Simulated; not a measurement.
# Relaxing glassy 76Al2O3-24P2O5 (mol %) (137 atoms), part 2 of 2

Wanted: the relaxed structure of glassy 76Al2O3-24P2O5 (mol %) (137 atoms) and its electronic structure.

Kohn-Sham DFT, PBEsol, PAW (set soft_2), plane waves.

The cell: 38 Al, 12 P and 87 O. The quench rate of 50 K/ps is many orders above laboratory rates. The network of bonds at the start is that of the classical potential that made the cell. Sampling is at Γ alone, for a cell whose shortest periodic width is 12 Å.

So far. Step 3 (Relaxation): The relaxation changed the energy by -67.5 meV/atom, and atoms moved by 0.22 Å r.m.s., 0.52 Å at most.

## 4. Structure statistics after relaxation

Bonds before and after, by the cutoffs listed below:

| pair | bonds before | bonds after | mean before (Å) | mean after (Å) | spread before (Å) | spread after (Å) |
| --- | --- | --- | --- | --- | --- | --- |
| O-Al | 164 | 167 | 1.798 | 1.812 | 0.109 | 0.085 |
| O-P | 48 | 48 | 1.528 | 1.539 | 0.025 | 0.026 |

Density 2.94 g/cm³, 11.50 Å³ an atom.

g(r), total and by pair (bins of 0.2 Å):

| r (Å) | total | O-O | O-Al | O-P | Al-Al | Al-P | P-P |
| --- | --- | --- | --- | --- | --- | --- | --- |
| 1.40 | 0.03 | 0.00 | 0.00 | 0.28 | 0.00 | 0.00 | 0.00 |
| 1.60 | 1.44 | 0.00 | 0.34 | 11.96 | 0.00 | 0.00 | 0.00 |
| 1.80 | 2.95 | 0.00 | 8.38 | 0.00 | 0.00 | 0.00 | 0.00 |
| 2.00 | 0.31 | 0.00 | 0.88 | 0.00 | 0.00 | 0.00 | 0.00 |
| 2.20 | 0.04 | 0.00 | 0.12 | 0.00 | 0.00 | 0.00 | 0.00 |
| 2.40 | 0.44 | 0.99 | 0.10 | 0.00 | 0.00 | 0.00 | 0.00 |
| 2.60 | 1.23 | 2.83 | 0.11 | 0.00 | 0.61 | 0.00 | 0.00 |
| 2.80 | 1.24 | 2.40 | 0.21 | 0.15 | 1.69 | 1.00 | 0.00 |
| 3.00 | 1.15 | 1.45 | 0.40 | 0.46 | 2.87 | 2.82 | 1.02 |
| 3.20 | 1.08 | 0.98 | 0.77 | 0.47 | 2.74 | 3.10 | 0.00 |
| 3.40 | 0.92 | 0.63 | 1.19 | 1.04 | 1.44 | 0.48 | 0.00 |
| 3.60 | 0.75 | 0.50 | 1.07 | 1.25 | 0.48 | 0.00 | 0.00 |
| 3.80 | 0.95 | 0.66 | 1.30 | 1.26 | 0.48 | 0.77 | 0.58 |
| 4.00 | 1.11 | 0.64 | 1.52 | 2.21 | 0.43 | 0.69 | 0.00 |
| 4.20 | 1.19 | 0.54 | 1.75 | 1.97 | 0.74 | 1.02 | 4.43 |
| 4.40 | 1.09 | 1.04 | 1.25 | 1.03 | 0.72 | 0.85 | 2.24 |
| 4.60 | 1.10 | 1.19 | 1.04 | 0.74 | 1.11 | 1.56 | 2.04 |
| 4.80 | 0.93 | 1.29 | 0.63 | 0.71 | 0.79 | 0.89 | 1.49 |
| 5.00 | 1.02 | 1.31 | 0.71 | 0.51 | 1.28 | 1.44 | 1.39 |
| 5.20 | 0.97 | 1.38 | 0.60 | 0.67 | 1.10 | 0.82 | 0.95 |
| 5.40 | 1.00 | 1.19 | 0.83 | 0.74 | 1.13 | 1.27 | 0.31 |
| 5.60 | 0.97 | 1.04 | 0.74 | 1.23 | 1.19 | 1.23 | 1.12 |

Bonds by pair of elements; cutoffs follow the first minimum of g(r), held within bounds set by covalent radii, and pairs that aren't listed don't count as bonded:

| pair A-B | cutoff (Å) | bonds | mean length (Å) | spread (Å) | shortest (Å) | B about A | A about B |
| --- | --- | --- | --- | --- | --- | --- | --- |
| O-Al | 2.27 | 167 | 1.81 | 0.085 | 1.69 | 1.92 | 4.39 |
| O-P | 1.98 | 48 | 1.54 | 0.026 | 1.50 | 0.552 | 4 |

How many atoms have how many bonded neighbours:

| element | mean | 2 | 3 | 4 | 5 | 6 |
| --- | --- | --- | --- | --- | --- | --- |
| Al | 4.39 | 0 | 0 | 24 | 13 | 1 |
| O | 2.47 | 48 | 37 | 2 | 0 | 0 |
| P | 4 | 0 | 0 | 12 | 0 | 0 |

Bond angles (no mean is given where the spread exceeds 20°):

| angle | count | mean (°) | spread (°) |
| --- | --- | --- | --- |
| O-Al-O | 289 | - | - |
| Al-O-Al | 120 | 116 | 16.6 |
| O-P-O | 72 | 109 | 2.9 |
| Al-O-P | 50 | 139 | 14.9 |
| P-O-P | 1 | 133 | 0 |

Oxygen atoms by the number of network formers (Si, P, Ge, B, Al, As, Ga) bound to them:

| network formers bound to O | O atoms | per cent |
| --- | --- | --- |
| 0 | 0 | 0 |
| 1 | 0 | 0 |
| 2 | 48 | 55.2 |
| 3 | 37 | 42.5 |
| 4 | 2 | 2.3 |

Network units: each former by its oxygen neighbours and how many of them bridge to another former:

| former | O neighbours | bridging O | atoms |
| --- | --- | --- | --- |
| P | 4 | 4 | 12 |
| Al | 4 | 4 | 24 |
| Al | 5 | 5 | 13 |
| Al | 6 | 6 | 1 |

Bond length by coordination (bonds to H left out):

| element | coordination | atoms | mean bond length (Å) |
| --- | --- | --- | --- |
| Al | 4 | 24 | 1.77 |
| Al | 5 | 13 | 1.86 |
| Al | 6 | 1 | 1.90 |
| O | 2 | 48 | 1.66 |
| O | 3 | 37 | 1.82 |
| O | 4 | 2 | 1.94 |

Rings of the network by King's shortest-path rule, up to 12 atoms, one path for each pair of neighbours; H, halogens, alkali and alkaline-earth atoms are left out, and the last column divides by all other atoms, bonded or not:

| ring size (atoms) | rings | per network atom |
| --- | --- | --- |
| 4 | 15 | 0.109 |
| 6 | 33 | 0.241 |
| 8 | 68 | 0.496 |
| 10 | 47 | 0.343 |
| 12 | 22 | 0.161 |

First main peaks of g(r), for some of the pairs, lie near 2.6 Å (O-O), 1.8 Å (O-Al), 1.5 Å (O-P), 3.1 Å (Al-Al) and 3.1 Å (Al-P). By these cutoffs 63 % of Al atoms have 4, 55 % of O atoms have 2 and all P atoms have 4 bonded neighbours. 55 % of the oxygens bridge two formers (P and Al) and 0 % are non-bridging; 42 % join three; 2 % join four. The commonest Al unit has 4 oxygens, 4 of them shared with other formers (24 of 38 atoms). Rings of 8 atoms are the most common (37 % of those counted); sizes run from 4 to 12, where the search stops.

## 5. Single point at the relaxed geometry

One more single point at the end of the walk gives the fuller output and checks the residual forces.

input.yaml reads:

```yaml
crystal:
  lattice:
    - [11.63754, 0.0, 0.0]
    - [0.0, 11.63754, 0.0]
    - [0.0, 0.0, 11.63754]
  atoms:
    - { symbol: Al, position: [0.68578, 0.10259, 0.42638] }
    - { symbol: Al, position: [0.88099, 0.00839, 0.56896] }
    - { symbol: Al, position: [0.09349, 0.39301, 0.34757] }
    - { symbol: Al, position: [0.61351, 0.33042, 0.54781] }
    - { symbol: Al, position: [0.83254, 0.48397, 0.57674] }
    - { symbol: Al, position: [0.10737, 0.07919, 0.13899] }
    - { symbol: Al, position: [0.08277, 0.05626, 0.71417] }
    - { symbol: Al, position: [0.13312, 0.20506, 0.53503] }
    - { symbol: Al, position: [0.90934, 0.44745, 0.01045] }
    - { symbol: Al, position: [0.5443, 0.99247, 0.92187] }
    - { symbol: Al, position: [0.28939, 0.83889, 0.27234] }
    - { symbol: Al, position: [0.50421, 0.21709, 0.33084] }
    - { symbol: Al, position: [0.87596, 0.69973, 0.15539] }
    - { symbol: Al, position: [0.00875, 0.86537, 0.02206] }
    - { symbol: Al, position: [0.32305, 0.08518, 0.60429] }
    - { symbol: Al, position: [0.50327, 0.42285, 0.78606] }
    - { symbol: Al, position: [0.29945, 0.12497, 0.33082] }
    - { symbol: Al, position: [0.71954, 0.86145, 0.44158] }
    - { symbol: Al, position: [0.37105, 0.2214, 0.9434] }
    - { symbol: Al, position: [0.1268, 0.27693, 0.87525] }
    - { symbol: Al, position: [0.36543, 0.73367, 0.62211] }
    - { symbol: Al, position: [0.88279, 0.66157, 0.88182] }
    - { symbol: Al, position: [0.19557, 0.01674, 0.91596] }
    - { symbol: Al, position: [0.14673, 0.32899, 0.09646] }
    - { symbol: Al, position: [0.49808, 0.18956, 0.7479] }
    - { symbol: Al, position: [0.73403, 0.86326, 0.74104] }
    - { symbol: Al, position: [0.80333, 0.01674, 0.95616] }
    - { symbol: Al, position: [0.99237, 0.85959, 0.7929] }
    - { symbol: Al, position: [0.87116, 0.25826, 0.61122] }
    - { symbol: Al, position: [0.08884, 0.595, 0.96813] }
    - { symbol: Al, position: [0.84987, 0.0364, 0.24001] }
    - { symbol: Al, position: [0.28704, 0.34533, 0.68962] }
    [... 99 atom lines left out ...]
    - { symbol: O, position: [0.69079, 0.96257, 0.86123] }
    - { symbol: O, position: [0.50853, 0.13565, 0.88588] }
    - { symbol: O, position: [0.9278, 0.8379, 0.14094] }
    - { symbol: O, position: [0.104, 0.57077, 0.62205] }
    - { symbol: O, position: [0.2038, 0.59429, 0.86948] }
    - { symbol: O, position: [0.81656, 0.37981, 0.91031] }
kpoints:
  mp_grid: { grid: [1, 1, 1] }
hamiltonian:
  xc: pbesol
scf:
  occupations: { method: fermi_dirac, width: 0.025 }
output:
  forces: true
  stress: true
  populations: true
  dos:
    method: { smearing: { sigma: 0.1 } }
    de: 0.1
    projected: { site_lists: { Al: [Al], O: [O], P: [P] } }
  eigenvalues: true
  write_density: true
  write_potential: true
  volumetric_format: npy
```

The run is started by

```
$ dft run input.yaml --threads 4 --pin off --max-ram 8192MiB --backend cpu --events-out ev --progress --plain --runs-dir out
```

Numbers of over 12 decimals in the logs are rounded to 6 here.

Log:

```text
[...]
Crystal: 137 atoms, lattice volume = 1576.099 Å³
Basis set: ecut = 420 eV, 31031 PW (Γ), exchange–correlation on 160×160×160 points (8 copies of the dense FFT grid, shifted against one another)
Bands: 485, of which v1, the nominal top of the filled ones, is band 348 counted from 1 (347 counted from 0)
Symmetry: 1 space group operations
[...]
k-points: 1
[...]
SCF iter   1: F=—  HF=-77756.996195 eV  |F-HF|=—  |Δ(HF+E_count)|=         —  Δρ=1.23e-2  dr2=1.91e0  ethr=1.77e-3  ⟨swp⟩=7.0  Hψ=2247  notcnv=0  defer=126
[...]
SCF iter  10: F=-77756.417537 eV  HF=-77756.417537 eV  |F-HF|=2.65e-8  |Δ(HF+E_count)|=   3.26e-8  Δρ=1.16e-6  dr2=2.18e-8  ethr=1.44e-11  ⟨swp⟩=25.0  Hψ=5106  notcnv=0
SCF 1 converged in 10 iterations: F = -77756.417537 eV  dr2 = 2.18e-8
[...]
SCF converged after 10 iterations
Free energy (F): -77756.417537 eV
[...]
Internal energy: -77756.417537 eV  (E = F + TS)
E sigma→0 (E₀):  -77756.417537 eV
Fermi energy:    6.374400 eV
[...]
--- Forces (eV/Å), atoms counted from 1 ---
  atom   1  Al    -0.00548472    -0.02828487     0.00267347
  atom   2  Al     0.00450335     0.01035187    -0.00266501
  atom   3  Al     0.00512371    -0.01746578    -0.00423749
  atom   4  Al     0.02432601     0.02640258    -0.01650806
  atom   5  Al     0.00084445    -0.03005010     0.01514701
  atom   6  Al    -0.00563819     0.01970948     0.01372325
  atom   7  Al    -0.00456855    -0.01653415     0.00366371
  atom   8  Al    -0.00535245     0.01566455    -0.00635397
  atom   9  Al    -0.00191780     0.00194883     0.02485196
  atom  10  Al    -0.00935175    -0.02024864     0.00122429
  atom  11  Al     0.00706051    -0.00003431     0.01566941
  atom  12  Al     0.00360520     0.00870680    -0.01726379
  atom  13  Al    -0.01552230    -0.00812864    -0.00134902
  atom  14  Al    -0.01594920    -0.01464875    -0.00739312
[...]
atom 136  O      0.00886859     0.00896353    -0.01521281
  atom 137  O     -0.00412131    -0.00575587    -0.00713733
  max |Σ_I F_I| component: 5.13e-5 eV/Å
--- Stress (GPa, compression-positive) ---
        1.843385       1.354525      -0.651577
        1.354525       2.005817       0.360398
       -0.651578       0.360396       1.708727
  P = ⅓ Tr σ = 1.8526 GPa (18.526 kbar)
--- Band table (eV) ---
[...]
--- Löwdin populations: 137 sites ---
  site symbol       q [e]
     0     Al      1.6669
     1     Al      1.6621
     2     Al      1.6817
[...]
136      O      6.7507
  spilling = 0.012052 (of n_electrons = 696.000000)
```

Elapsed: 22 s, on 4 threads of Intel Xeon Platinum 8488C (Sapphire Rapids), shared host; peak memory 2.4 GiB.

The run gave:

```
free energy                                      : -77756.4175 eV
free energy per atom                             : -567.5651 eV/atom
SCF cycles                                       : 10
pressure                                         : 1.853 GPa
r.m.s. force component                           : 0.01087 eV/Å
longest force                                    : 0.04061 eV/Å
Fermi energy                                     : 6.374 eV
gap (highest filled to lowest empty level) : 3.871 eV
spilling of the projection                       : 0.01205
```

Löwdin charges by element and coordination (they lack the spilled electrons, 0.061 e an atom on average):

| element | coordination | atoms | mean charge (e) | spread | least | most |
| --- | --- | --- | --- | --- | --- | --- |
| Al | all | 38 | 1.34 | 0.0307 | 1.27 | 1.40 |
| Al | 4 | 24 | 1.35 | 0.0241 | 1.31 | 1.40 |
| Al | 5 | 13 | 1.31 | 0.013 | 1.29 | 1.33 |
| Al | 6 | 1 | 1.27 | 0 | 1.27 | 1.27 |
| O | all | 87 | -0.793 | 0.0389 | -0.873 | -0.702 |
| O | 2 | 48 | -0.775 | 0.0322 | -0.873 | -0.702 |
| O | 3 | 37 | -0.817 | 0.0347 | -0.850 | -0.716 |
| O | 4 | 2 | -0.797 | 0.0102 | -0.807 | -0.787 |
| P | all | 12 | 2.21 | 0.0122 | 2.19 | 2.23 |

Density of states as counts of states in windows of 1 eV (from the Fermi level), total and the larger projections:

| from (eV) | to (eV) | total | O p | Al p |
| --- | --- | --- | --- | --- |
| -14 | -13 | 0.0 | 0.0 | 0.0 |
| -13 | -12 | 4.0 | 2.4 | 0.1 |
| -12 | -11 | 7.7 | 4.7 | 0.3 |
| -11 | -10 | 13.6 | 8.5 | 0.7 |
| -10 | -9 | 24.1 | 17.2 | 1.0 |
| -9 | -8 | 43.9 | 32.2 | 2.6 |
| -8 | -7 | 47.1 | 35.8 | 4.2 |
| -7 | -6 | 60.3 | 48.9 | 5.9 |
| -6 | -5 | 82.7 | 72.0 | 5.3 |
| -5 | -4 | 93.5 | 86.1 | 3.2 |
| -4 | -3 | 90.8 | 86.1 | 1.9 |
| -3 | -2 | 52.6 | 50.6 | 0.8 |
| -2 | -1 | 1.6 | 1.5 | 0.0 |
| -1 | 1 | 0.0 | 0.0 | 0.0 |
| 1 | 2 | 1.7 | 0.1 | 0.1 |
| 2 | 3 | 0.3 | 0.0 | 0.0 |
| 3 | 4 | 11.3 | 1.5 | 3.7 |
| 4 | 5 | 23.5 | 3.1 | 9.3 |

Between -25 and -14 eV lie 174 more states.

The levels nearest the highest filled one (over half full), pooled over k-points and spins:

| level less the highest filled one (eV) | occupation |
| --- | --- |
| -0.472 | 2 |
| -0.442 | 2 |
| -0.365 | 2 |
| -0.231 | 2 |
| -0.183 | 2 |
| 0 | 2 |
| 3.87 | 0 |
| 5.23 | 0 |
| 5.27 | 0 |
| 5.40 | 0 |
| 5.60 | 0 |
| 5.80 | 0 |

Mean Löwdin charges: Al +1.34, O -0.79, P +2.21 e (they miss 1.2 % of the electrons, so they add up to more than the cell's charge).

The surroundings of O53, which has 4 bonded neighbours where the commonest count for O is 2, nearest first, numbered as they follow in the input and with coordinates relative to it.

| atom | x | y | z | distance (Å) | bonds | Löwdin charge (e) |
| --- | --- | --- | --- | --- | --- | --- |
| O53 | 0.00 | 0.00 | 0.00 | 0.00 | 4 | -0.81 |
| Al32 | -1.10 | 0.67 | -1.26 | 1.80 | 4 | 1.38 |
| Al19 | -0.12 | -0.77 | 1.69 | 1.86 | 5 | 1.31 |
| Al25 | 1.35 | -1.14 | -0.58 | 1.87 | 4 | 1.35 |
| Al16 | 1.41 | 1.57 | -0.14 | 2.12 | 5 | 1.30 |
| O89 | 2.10 | 0.27 | -1.30 | 2.48 | 3 | -0.84 |
| O133 | 1.48 | -1.77 | 1.02 | 2.52 | 3 | -0.83 |
| O93 | 0.16 | 2.51 | 0.71 | 2.61 | 2 | -0.77 |
| O84 | -1.67 | 0.13 | 2.08 | 2.68 | 3 | -0.82 |
| O70 | -0.07 | 1.92 | -1.93 | 2.72 | 2 | -0.76 |
| O92 | -1.26 | -0.68 | -2.32 | 2.73 | 3 | -0.84 |
| O130 | 2.38 | 0.86 | 1.16 | 2.79 | 2 | -0.76 |
| O71 | -2.61 | 1.04 | -0.45 | 2.84 | 3 | -0.83 |

The column of bonds counts only the pairs O-Al within 2.27 Å, O-P within 1.98 Å; other neighbours, such as metal atoms beside each other in a compound, aren't counted, and periodic images can show an atom twice.

## 6. Summary of results

```yaml
energy_change_in_the_relaxation: -67.52 meV/atom
r_m_s_displacement: 0.2246 Å
largest_displacement: 0.5235 Å
free_energy_per_atom: -567.5651 eV/atom
pressure: 1.853 GPa
r_m_s_force_component: 0.01087 eV/Å
spacing_of_highest_filled_and_lowest_empty_level: 3.871 eV
wall_time_of_the_3_dft_runs: 2.2 min
```

What this shows: Relaxation lowers the energy by 67.5 meV/atom and moves atoms by 0.22 Å r.m.s.; the r.m.s. force component goes from 1.0 to 0.011 eV/Å. By the final cutoffs 0 of 212 bonded pairs parted and 3 joined. First to last step the energy falls by 9.250 eV; the largest move, 0.52 Å, is that of O63. The O-Al bonds change most in mean length: from 1.798 Å (spread 0.109) to 1.812 Å (spread 0.085), and their number from 164 to 167. Counting bonds as in the table, 63 % of Al atoms have 4, 55 % of O atoms have 2 and all P atoms have 4 bonded neighbours. 55 % of the oxygens bridge two formers (P and Al) and 0 % are non-bridging; 42 % join three; 2 % join four. The highest filled and lowest empty levels differ by 3.87 eV (at Γ alone); a semilocal functional tends to put such gaps too low. In a disordered cell it changes from sample to sample, and tail or defect levels can set it.

Caveats: The starting topology of bonds comes from the classical model; in DFT 0 of its 212 bonded pairs passed out of the cutoffs and 3 came within them. The pressure of 1.9 GPa says that the cell would expand at this level of theory.

[Logs are printed without paths, hosts, clocks, repeated set-up lines and the standing remarks that a program may print on its own settings, such as how far it seeks lower states.]

[Hosts, paths, dates, database ids (printed as entryN), source tags and the programs' standing remarks are cut or masked in the printed files.]
